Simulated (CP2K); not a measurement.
Consider 2-acetylthiazole at its PBE geometry (Å).

```xyz
13

C    -2.2623    0.3527    0.3967
C    -1.2238   -0.7405    0.4495
O    -1.4718   -1.8956    0.8012
C     0.1569   -0.3736    0.0569
N     0.5512    0.8217   -0.3400
C     1.8881    0.8148   -0.6201
C     2.5239   -0.3982   -0.4361
S     1.4159   -1.5793    0.1069
H    -3.2343   -0.0553    0.6894
H    -1.9763    1.1765    1.0659
H    -2.3114    0.7832   -0.6130
H     2.3720    1.7278   -0.9621
H     3.5719   -0.6344   -0.5952
```

Method: CP2K XAS_TDP, all-electron GAPW, PBEh(45%), aug-cc-pVDZ, TDA, GW2X-corrected core level, ZORA, spin–orbit coupling.

Q: Predict the bright core excitations at the S L₂,₃ edge.

Leading lines: S8 169.00 eV. The leading line of an atom is its first one with 35 % of the strongest within 2.5 eV of its lowest line over the strength cut. Core ionisation energies at this level: S8 171.74/171.83/172.90 eV; the 2p½ level lies 1.11 eV above the 2p3/2 pair.

The first six lines of each atom computed with a strength over 0.0003:

```
              atom  energy (eV)  states  strength, one atom  above the computed threshold
S8 (bonded to 2 C)       167.54       1              0.0005                              
                         167.63       2              0.0017                              
                         167.94       1              0.0019                              
                         168.68       2              0.0017                              
                         169.00       1              0.0035                              
                         169.76       2              0.0006
```

Lines are vertical, at one geometry, with no vibrational structure. GW2X ionisation energies and lines can be off by 1 to 2 eV either way, and a good line position may hide errors that cancel. Rydberg lines, and the discretised continuum above threshold, depend on the basis and the box.

The run (CP2K, core-level spectrum, PBEh(45%), all-electron, C5H5NOS, 13 atoms, basis aug-cc-pVDZ) took 52 s on 2 threads of Arm Neoverse V1, shared host.

[Banner, clock and machine lines of the logs are left out without a mark of their own.]

[Logs are printed without paths, hosts, clocks, repeated set-up lines and the standing remarks that a program may print on its own settings, such as how far it seeks lower states.]

[Hosts, paths, dates, database ids (printed as entryN), source tags and the programs' standing remarks are cut or masked in the printed files.]
